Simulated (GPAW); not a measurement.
Consider wurtzite (AlN)1-x(InN)x, x = 0.125.

```xyz
16
Lattice="6.3323 0.0000 0.0000 0.0000 5.4839 0.0000 0.0000 0.0000 5.0721" Properties=species:S:1:pos:R:3 pbc="T T T"
Al    0.0050    0.0187    0.0136
N     0.0056    1.8265    0.6332
Al    0.0050    1.8374    2.5401
N     0.0042    0.0480    3.1640
Al    1.5484    2.7675    5.0707
N     1.5731    4.5808    0.6305
Al    1.5403    4.5754    2.5464
N     1.4352    2.8272    3.1900
Al    3.1709    5.4345    5.0715
N     3.1723    1.8290    0.3861
In    3.1716    1.8269    2.5503
N     3.1705    5.2788    3.1816
Al    4.7956    2.7679    5.0705
N     4.7690    4.5809    0.6302
Al    4.7999    4.5761    2.5462
N     4.9076    2.8277    3.1897
```

Absorber: atom 2, with 2 Al at 1.91 Å and 2 Al at 1.92 Å (tetrahedral). Method: GPAW, PBE, excited-electron core hole (neutral cell), 16-atom cell with 5.1 Å between holes, 4×4×4 k points, dipole transitions, Gaussian full width 0.9 eV up to 4 eV, rising linearly to 3.5 eV at 25 eV.

Predict the near-edge structure at the N K edge.

Main maxima up to 24 eV above the zero (height): 3.1 eV (1.70), 5.2 eV (2.41), 7.5 eV (1.90) and 21.3 eV (1.14). A K edge sees empty p states on the absorber. The total-energy difference is 406.86 eV. One term is added: -7.82 eV, since the hole is spin-paired here and a spin-polarised one costs that much less in the free atom (computed apart). The photon energy is then 399.04 eV. The functional leaves an error of a few eV in such absolute values.

The N K spectrum (energy from the bottom of the conduction band, which holds the excited electron; intensity scaled to a mean of 1 over the first 20 eV):

```
E (eV)  isotropic  ε ∥ x  ε ∥ y  ε ∥ z
  -2.0       0.00   0.00   0.00   0.00
  -1.5       0.00   0.00   0.00   0.00
  -1.0       0.00   0.00   0.00   0.00
  -0.5       0.00   0.00   0.00   0.00
   0.0       0.00   0.01   0.00   0.00
   0.5       0.03   0.04   0.03   0.02
   1.0       0.11   0.16   0.09   0.08
   1.5       0.35   0.53   0.24   0.28
   2.0       0.86   1.13   0.64   0.81
   2.5       1.43   1.42   1.39   1.47
   3.0       1.69   1.64   1.91   1.53
   3.5       1.63   1.73   1.83   1.33
   4.0       1.48   1.65   1.58   1.19
   4.5       1.83   2.08   1.91   1.50
   5.0       2.37   2.72   2.49   1.90
   5.5       2.26   2.38   2.49   1.91
   6.0       1.92   1.60   2.23   1.92
   6.5       1.77   1.31   2.02   1.97
   7.0       1.81   1.35   1.85   2.24
   7.5       1.90   1.51   1.61   2.58
   8.0       1.70   1.54   1.19   2.38
   8.5       1.34   1.42   0.85   1.74
   9.0       1.04   1.23   0.76   1.13
   9.5       0.84   1.01   0.80   0.73
  10.0       0.73   0.84   0.85   0.50
  10.5       0.67   0.73   0.86   0.41
  11.0       0.63   0.66   0.83   0.42
  11.5       0.60   0.59   0.75   0.46
  12.0       0.54   0.52   0.63   0.48
  12.5       0.47   0.45   0.50   0.46
  13.0       0.40   0.38   0.39   0.44
  13.5       0.38   0.36   0.35   0.44
  14.0       0.41   0.39   0.38   0.46
  14.5       0.46   0.43   0.44   0.49
  15.0       0.49   0.46   0.49   0.52
  15.5       0.51   0.47   0.52   0.55
  16.0       0.55   0.49   0.55   0.60
  16.5       0.61   0.55   0.60   0.67
  17.0       0.70   0.67   0.68   0.76
  17.5       0.81   0.81   0.78   0.84
  18.0       0.91   0.95   0.88   0.90
  18.5       0.99   1.07   0.97   0.95
  19.0       1.05   1.13   1.04   0.98
  19.5       1.09   1.16   1.10   0.99
  20.0       1.11   1.18   1.16   1.00
  20.5       1.13   1.19   1.20   1.00
  21.0       1.14   1.20   1.22   1.00
  21.5       1.14   1.20   1.20   1.02
  22.0       1.13   1.18   1.15   1.04
  22.5       1.09   1.14   1.07   1.07
  23.0       1.04   1.07   0.98   1.08
  23.5       0.98   0.99   0.89   1.06
  24.0       0.91   0.90   0.82   1.02
  24.5       0.85   0.82   0.77   0.96
  25.0       0.80   0.75   0.76   0.89
```

The holes are only 5.1 Å apart, so the shape is probably not converged with cell size; no larger cell was run here. The mesh is coarse (0.31 Å⁻¹ between points), so small maxima may be mesh ripples. Lifetime broadening is put in by hand, and intensities beyond about 20 eV depend on it and on the partial waves.

Measured cost of the runs behind these results (GPAW, PBE, Al7InN8, 16 atoms, cutoff 500 eV), all on 4 MPI ranks of Arm Neoverse V2, shared host:

| run | k-mesh | spectrum's k-mesh | empty bands | core hole | wall time |
| --- | --- | --- | --- | --- | --- |
| SCF | 4×5×5 | – | – | – | 72 s |
| core-level spectrum | 3×3×3 | 4×4×4 | 92 | XCH | 1.7 min |

[Banner, clock and machine lines of the logs are left out without a mark of their own.]

[Logs are printed without paths, hosts, clocks, repeated set-up lines and the standing remarks that a program may print on its own settings, such as how far it seeks lower states.]

[Hosts, paths, dates, database ids (printed as entryN), source tags and the programs' standing remarks are cut or masked in the printed files.]

[Lists of maxima count a maximum above −3 eV only where it reaches 4 % of the highest in the window and stands out from its surroundings by 2 % of it (1.5 % where it reaches 55 %); shoulders and weaker maxima are passed over, and of the rest the first, up to two pre-edge ones and the few strongest are named.]
